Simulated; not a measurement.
```cif
data_ta
_symmetry_space_group_name_H-M 'P 1'
_symmetry_Int_Tables_number 1
_cell_length_a 3.3026
_cell_length_b 3.3026
_cell_length_c 64.9858
_cell_angle_alpha 90.000
_cell_angle_beta 90.000
_cell_angle_gamma 90.000
_cell_volume 708.79
loop_
_atom_site_label
_atom_site_type_symbol
_atom_site_fract_x
_atom_site_fract_y
_atom_site_fract_z
_atom_site_occupancy
Ta1 Ta 0.00000 0.00000 0.10772 1
Ta2 Ta 0.50000 0.50000 0.13313 1
Ta3 Ta 0.00000 0.00000 0.15854 1
Ta4 Ta 0.50000 0.50000 0.18395 1
Ta5 Ta 0.00000 0.00000 0.20936 1
Ta6 Ta 0.50000 0.50000 0.23476 1
Ta7 Ta 0.00000 0.00000 0.26017 1
Ta8 Ta 0.50000 0.50000 0.28558 1
Ta9 Ta 0.00000 0.00000 0.31099 1
Ta10 Ta 0.50000 0.50000 0.33640 1
Ta11 Ta 0.00000 0.00000 0.36181 1
Ta12 Ta 0.50000 0.50000 0.38722 1
Ta13 Ta 0.00000 0.00000 0.41263 1
Ta14 Ta 0.50000 0.50000 0.43804 1
Ta15 Ta 0.00000 0.00000 0.46345 1
Ta16 Ta 0.00000 0.00000 0.53655 1
Ta17 Ta 0.50000 0.50000 0.56196 1
Ta18 Ta 0.00000 0.00000 0.58737 1
Ta19 Ta 0.50000 0.50000 0.61278 1
Ta20 Ta 0.00000 0.00000 0.63819 1
Ta21 Ta 0.50000 0.50000 0.66360 1
Ta22 Ta 0.00000 0.00000 0.68901 1
Ta23 Ta 0.50000 0.50000 0.71442 1
Ta24 Ta 0.00000 0.00000 0.73983 1
Ta25 Ta 0.50000 0.50000 0.76524 1
Ta26 Ta 0.00000 0.00000 0.79064 1
Ta27 Ta 0.50000 0.50000 0.81605 1
Ta28 Ta 0.00000 0.00000 0.84146 1
Ta29 Ta 0.50000 0.50000 0.86687 1
Ta30 Ta 0.00000 0.00000 0.89228 1
_calc_subject 'Gap series from Ta(100) / 4.75 Å vacuum / Ta(100)'
_calc_method 'plane-wave DFT, PBEsol, PAW files; density and current solved under bias between two reservoirs (Landauer), atoms on ideal sites; PAW set soft_1'
_calc_program 'unnamed code'
_calc_settings_of_one_run 'cutoff 420 eV, 6×6×1 k-mesh, Fermi-Dirac occupations, smearing width 0.1 eV, left face Ta(100), right face Ta(100), gap 4.75 A, plane to plane, PAW set soft 1'
_calc_cost '3 runs, 44 min in all on 4 threads of Arm Neoverse V1, shared host (the runs of this entry)'
_calc_notes 'The program’s warnings: xc potential rough in thin density. That is far under a work function; overlap of the surface potentials can’t be assumed to explain it, and resonant states of the two faces may carry the current. Spin-orbit coupling is left out, which matters for Ta.'
_calc_i_v_at_0p6_v_gap_3p25_a '0.5387 G0 per cell'
_calc_i_v_at_0p6_v_gap_4p75_a '0.2137 G0 per cell'
_calc_i_v_at_0p6_v_gap_6p5_a '0.02931 G0 per cell'
_calc_decay_constant_beta_over_all_gaps '0.902 Å⁻¹'
_calc_decay_constant_beta_between_the_two_widest_gaps '1.14 Å⁻¹'
_calc_apparent_barrier_2beta_2_8m_from_the_widest_gaps '1.23 eV'
```

[Logs are printed without paths, hosts, clocks, repeated set-up lines and the standing remarks that a program may print on its own settings, such as how far it seeks lower states.]

[Hosts, paths, dates, database ids (printed as entryN), source tags and the programs' standing remarks are cut or masked in the printed files.]
